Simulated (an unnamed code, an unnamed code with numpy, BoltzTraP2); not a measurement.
# Band extrema and thermoelectric coefficients of RbTlF2 (invented, alpha-NaFeO2 type), part 2 of 3

Wanted: the gap, valleys, effective masses and constant-relaxation-time transport of RbTlF2 (invented, alpha-NaFeO2 type).

unnamed code; DFT PBE, scalar-relativistic, plane waves, PAW.

So far. Step 5 (Band mesh and path): On this path the gap is indirect, 3.57 eV, with the valence top at H2 and the conduction bottom at T. The least direct gap is 3.88 eV. Step 8 (Effective masses): The refined gap is 3.562 eV, 44 meV under the value on the ground-state mesh, which misses an extremum. Spin–orbit coupling is left out, and with these heavy atoms it can move the edges and change the masses.

### Step 9. Transport from the interpolated bands

Boltzmann transport with one relaxation time: doping only moves the chemical potential, and τ drops out of the Seebeck and Hall coefficients.

This step: DFT PBE, scalar-relativistic, plane waves, PAW (unnamed code with numpy post-processing).

Numbers from this step:

- hole density-of-states mass at 300 K: 11.6 m_e, all valleys
- electron density-of-states mass at 300 K: 0.491 m_e, all valleys; rough where light
- gap used: 3.562 eV

Rigid bands, constant relaxation time; rows that the mesh does not resolve are left out; y agrees with x. Transport, by row, the first 40 of 48 rows:

```
T (K)  doping (cm^-3, + holes)  mu - E_VBM (eV)  S x (uV/K)  S z (uV/K)  sigma/tau x (1/(Ω m s))  sigma/tau z (1/(Ω m s))  kappa_e/tau x (W/(m K s))  kappa_e/tau z (W/(m K s))  S² sigma/tau x (W/(m K² s))  S² sigma/tau z (W/(m K² s))  R_H, B along z (cm³/C)  Lorenz number (1e-8 V²/K²)  conductivity mass (m_e)  minority/majority carriers  mean S with tau ~ 1/DOS (uV/K)
  300                 -1.00e21            3.968       -61.1       -31.1                  4.85e19                  3.18e19                    3.52e14                    2.22e14                      1.81e11                      3.07e10                -0.00566                         2.4                    0.657                    2.10e-67                           -12.5
  300                 -3.00e20            3.842       -72.7       -44.3                  1.42e19                  1.60e19                    1.25e14                    1.20e14                      7.49e10                      3.15e10                 -0.0203                        2.77                    0.572                    9.40e-65                            27.9
  300                 -1.00e20            3.713       -71.6       -67.7                  4.85e18                  6.46e18                    3.48e13                    4.40e13                      2.49e10                      2.96e10                 -0.0624                        2.34                    0.523                    4.20e-62                           -41.3
  300                 -3.00e19            3.623      -134.6      -132.7                  1.48e18                  2.02e18                    9.33e12                    1.24e13                      2.68e10                      3.56e10                  -0.208                        2.08                    0.509                    4.40e-60                             -98
  300                 -1.00e19            3.576        -213      -212.3                  4.99e17                  6.82e17                    2.95e12                    3.94e12                      2.26e10                      3.07e10                  -0.624                        1.95                    0.503                    8.30e-59                          -169.6
  300                 -3.00e18            3.538      -310.2        -310                  1.51e17                  2.06e17                    8.65e11                    1.15e12                      1.45e10                      1.98e10                   -2.08                         1.9                      0.5                    1.20e-57                          -263.1
  300                 -1.00e18            3.508      -402.9      -402.8                  5.03e16                  6.86e16                    2.86e11                    3.81e11                       8.17e9                      1.11e10                   -6.24                        1.88                      0.5                    1.20e-56                          -354.6
  300                 -1.00e17            3.447      -600.4      -600.4                  5.04e15                  6.87e15                    2.85e10                    3.80e10                       1.82e9                       2.48e9                   -62.4                        1.87                    0.499                    1.20e-54                          -551.5
  300                  1.00e17           0.2378       976.1       961.3                  8.57e14                  2.18e14                     3.47e9                     7.68e8                       8.16e8                       2.01e8                    45.5                        1.33                     4.38                    1.20e-54                           944.3
  300                  1.00e18           0.1782       777.7       762.9                  8.57e15                  2.18e15                    3.47e10                     7.68e9                       5.18e9                       1.27e9                    4.55                        1.33                     4.38                    1.20e-56                           745.9
  300                  3.00e18           0.1498         683       668.2                  2.57e16                  6.53e15                    1.04e11                    2.30e10                      1.20e10                       2.91e9                    1.52                        1.33                     4.38                    1.40e-57                           651.3
  300                  1.00e19           0.1186       579.3       564.5                  8.56e16                  2.17e16                    3.47e11                    7.68e10                      2.87e10                       6.93e9                   0.454                        1.33                     4.38                    1.20e-58                           547.6
  300                  3.00e19             0.09       484.7         470                  2.57e17                  6.51e16                    1.04e12                    2.30e11                      6.03e10                      1.44e10                   0.151                        1.33                     4.39                    1.30e-59                           453.1
  300                  1.00e20           0.0582       381.4       366.6                  8.52e17                  2.15e17                    3.47e12                    7.66e11                      1.24e11                      2.89e10                  0.0449                        1.34                     4.41                    1.20e-60                           350.2
  300                  3.00e20           0.0279       287.8       273.1                  2.52e18                  6.32e17                    1.04e13                    2.28e12                      2.09e11                      4.71e10                  0.0146                        1.36                     4.47                    1.20e-61                           257.8
  300                  1.00e21            -0.01       187.8       173.1                  8.06e18                  1.96e18                    3.44e13                    7.32e12                      2.84e11                      5.87e10                 0.00391                         1.4                     4.67                    8.40e-63                             163
  600                 -1.00e21            3.951      -110.2         -58                  4.79e19                  2.95e19                    6.77e14                    3.81e14                      5.82e11                      9.93e10                -0.00563                        2.31                    0.675                    1.60e-33                            -8.8
  600                 -3.00e20            3.809      -142.4         -89                  1.43e19                  1.42e19                    2.65e14                    1.96e14                      2.90e11                      1.12e11                 -0.0199                        2.83                    0.593                    8.40e-32                            -6.5
  600                 -1.00e20            3.688      -163.8      -133.1                  4.82e18                  5.89e18                    8.95e13                    7.67e13                      1.29e11                      1.04e11                 -0.0615                        2.75                    0.545                    2.60e-30                           -74.9
  600                 -3.00e19            3.589      -233.8      -214.2                  1.46e18                  1.89e18                    2.41e13                    2.27e13                      7.99e10                      8.67e10                  -0.207                        2.45                    0.527                    5.90e-29                          -160.9
  600                 -1.00e19            3.519      -318.5      -301.9                  4.90e17                  6.41e17                    7.67e12                    7.44e12                      4.97e10                      5.84e10                  -0.621                        2.34                    0.522                    6.80e-28                          -247.9
  600                 -3.00e18            3.453      -418.7      -403.2                  1.47e17                  1.93e17                    2.26e12                    2.22e12                      2.58e10                      3.14e10                   -2.07                         2.3                     0.52                    8.20e-27                          -348.6
  600                 -1.00e18            3.394      -512.3      -497.1                  4.91e16                  6.45e16                    7.51e11                    7.37e11                      1.29e10                      1.60e10                   -6.21                        2.29                    0.519                    7.60e-26                          -442.3
  600                 -1.00e17            3.275      -710.3      -695.2                  4.91e15                  6.46e15                    7.49e10                    7.36e10                       2.48e9                       3.12e9                   -62.1                        2.29                    0.519                    7.70e-24                          -640.3
  600                  1.00e17           0.5231        1029        1012                  6.79e14                  1.51e14                     3.94e9                     7.67e8                       7.19e8                       1.54e8                    27.3                       0.956                     5.61                    7.70e-24                            1030
  600                  1.00e18           0.4041       830.9       813.6                  6.79e15                  1.51e15                    3.94e10                     7.67e9                       4.69e9                       9.98e8                    2.73                       0.956                     5.61                    7.70e-26                           832.1
  600                  3.00e18           0.3472       736.3       718.9                  2.04e16                  4.52e15                    1.18e11                    2.30e10                      1.10e10                       2.34e9                    0.91                       0.956                     5.61                    8.60e-27                           737.4
  600                  1.00e19           0.2849       632.5       615.1                  6.78e16                  1.51e16                    3.94e11                    7.67e10                      2.71e10                       5.70e9                   0.273                       0.957                     5.61                    7.70e-28                           633.7
  600                  3.00e19            0.228       537.8       520.4                  2.03e17                  4.52e16                    1.18e12                    2.30e11                      5.88e10                      1.22e10                  0.0905                       0.957                     5.61                    8.50e-29                           539.1
  600                  1.00e20           0.1651         434       416.6                  6.76e17                  1.50e17                    3.94e12                    7.67e11                      1.27e11                      2.60e10                  0.0268                        0.96                     5.63                    7.60e-30                           435.7
  600                  3.00e20           0.1067       339.3       321.8                  2.01e18                  4.43e17                    1.18e13                    2.30e12                      2.31e11                      4.59e10                  0.0086                       0.969                     5.68                    8.20e-31                           342.1
  600                  1.00e21           0.0385         235       217.3                  6.50e18                  1.40e18                    3.94e13                    7.65e12                      3.59e11                      6.63e10                 0.00222                           1                     5.87                    6.50e-32                           242.1
  900                 -1.00e21            3.924      -146.5       -83.3                  4.71e19                  2.68e19                    9.36e14                    4.80e14                      1.01e12                      1.86e11                 -0.0056                        2.16                    0.699                    4.20e-22                           -19.9
  900                 -3.00e20            3.764      -202.1      -131.6                  1.42e19                  1.21e19                    3.66e14                    2.23e14                      5.82e11                      2.09e11                 -0.0195                        2.61                    0.625                    1.10e-20                           -45.5
  900                 -1.00e20            3.639      -254.4      -192.4                  4.79e18                  4.90e18                    1.38e14                    8.90e13                      3.10e11                      1.81e11                 -0.0599                         2.8                    0.584                    1.60e-19                          -116.2
  900                 -3.00e19            3.524      -335.3      -280.6                  1.44e18                  1.59e18                    4.23e13                    2.80e13                      1.62e11                      1.25e11                  -0.202                        2.79                    0.566                    2.40e-18                          -209.1
  900                 -1.00e19            3.432      -422.6      -370.5                  4.83e17                  5.42e17                    1.41e13                    9.44e12                      8.62e10                      7.44e10                  -0.607                        2.77                    0.561                    2.40e-17                            -300
  900                 -3.00e18            3.336      -523.7      -472.5                  1.45e17                  1.64e17                    4.23e12                    2.84e12                      3.97e10                      3.66e10                   -2.02                        2.77                    0.559                    2.80e-16                          -402.3
  900                 -1.00e18            3.249      -617.5      -566.7                  4.83e16                  5.48e16                    1.41e12                    9.48e11                      1.84e10                      1.76e10                   -6.07                        2.76                    0.558                    2.50e-15                          -496.6
  900                 -1.00e17            3.071      -815.6      -764.9                  4.83e15                  5.48e15                    1.41e11                    9.48e10                       3.21e9                       3.21e9                   -60.8                        2.76                    0.558                    2.50e-13                          -694.8
```

Mean of the diagonal. The Seebeck coefficient by p-type doping:

| p-type doping (cm^-3) | 300 K (μV/K) | 600 K (μV/K) | 900 K (μV/K) |
| --- | --- | --- | --- |
| 1.0e17 | 971 | 1024 | 1046 |
| 1.0e18 | 773 | 825 | 847 |
| 3.0e18 | 678 | 730 | 752 |
| 1.0e19 | 574 | 627 | 649 |
| 3.0e19 | 480 | 532 | 554 |
| 1.0e20 | 376 | 428 | 450 |
| 3.0e20 | 283 | 333 | 355 |
| 1.0e21 | 183 | 229 | 250 |

The density of states has structure finer than the step of the table below, so its rows give means over 0.25 eV, whole bins alone (the curve runs from -1.5 to 5.06 eV). Peaks (eV: height): -1.300: 27.9, -0.060: 6.65.

The density of states by energy, zero at the valence-band maximum; means over each step:

energy (eV), density of states (states/eV/cell) and a bar:
```
    -1.25       11.0 ##############################
    -1.00        0.0 
    -0.75        0.2 #
    -0.50        1.5 ####
    -0.25        3.6 ##########
     0.00        2.7 #######
     0.25        0.0 
     0.50        0.0 
     0.75        0.0 
     1.00        0.0 
     1.25        0.0 
     1.50        0.0 
     1.75        0.0 
     2.00        0.0 
     2.25        0.0 
     2.50        0.0 
     2.75        0.0 
     3.00        0.0 
     3.25        0.0 
     3.50        0.0 
     3.75        0.1 
     4.00        0.9 ##
     4.25        1.5 ####
     4.50        2.0 ######
     4.75        1.7 #####
```

Settings: bands on 18×18×18 points, 3243 star functions (5 a point), sums on 120×120×120; no shift of the gap.

The thermal density-of-states mass of electrons, 0.49 mₑ, agrees with 0.49 mₑ from the curvature and the valley count.

Wall times in the study that this comes from, which may hold more runs than are used here (RbTlF2, 4 atoms), all on 2 threads of Intel Xeon Platinum 8488C (Sapphire Rapids), shared host:

| program | run | level | k-mesh | cutoff | dense mesh | runs | wall time |
| --- | --- | --- | --- | --- | --- | --- | --- |
| unnamed code | SCF | PBE | 6×6×6 | 420 eV | – | 3 | 1.1 to 5.7 s each |
| unnamed code | cell relaxation | PBE | 9×9×9 | 420 eV | – | 2 | 8.7 to 21 s each |
| unnamed code | SCF | PBE | 9×9×9 | 420 eV | – | 1 | 3.8 s |
| unnamed code | SCF, dense-mesh levels and bands, from a saved state | PBE | 9×9×9 | 420 eV | 18×18×18 | 1 | 17 s |
| unnamed code | SCF and states at listed k-points, from a saved state | PBE | 9×9×9 | 420 eV | – | 3 | 3.3 to 7.7 s each |
| BoltzTraP2 | BoltzTraP2 interpolation and integration | PBE | – | – | 18×18×18 | 1 | 9.9 s |
| unnamed code | relaxation of atoms and states at listed k-points | PBE | 6×6×6 | 420 eV | – | 6 | 2.8 to 8.2 s each |
| unnamed code | DFPT phonons | PBE | 9×9×9 | 420 eV | – | 1 | 3.6 min |
| unnamed code | SCF | r2SCAN | 9×9×9 | 500 eV | – | 1 | 8.2 s |
| unnamed code | SCF, dense-mesh levels and bands, from a saved state | r2SCAN | 9×9×9 | 500 eV | 18×18×18 | 1 | 35 s |
| unnamed code | SCF and states at listed k-points, from a saved state | r2SCAN | 9×9×9 | 500 eV | – | 3 | 6.9 to 16 s each |
| BoltzTraP2 | BoltzTraP2 interpolation and integration | r2SCAN | – | – | 18×18×18 | 1 | 6.4 s |

(Part 2 of 3 ends here.)

[Launcher and loader lines and one remark on files are left out of these logs.]

[Logs are printed without paths, hosts, clocks, repeated set-up lines and the standing remarks that a program may print on its own settings, such as how far it seeks lower states.]

[Hosts, paths, dates, database ids (printed as entryN), source tags and the programs' standing remarks are cut or masked in the printed files.]
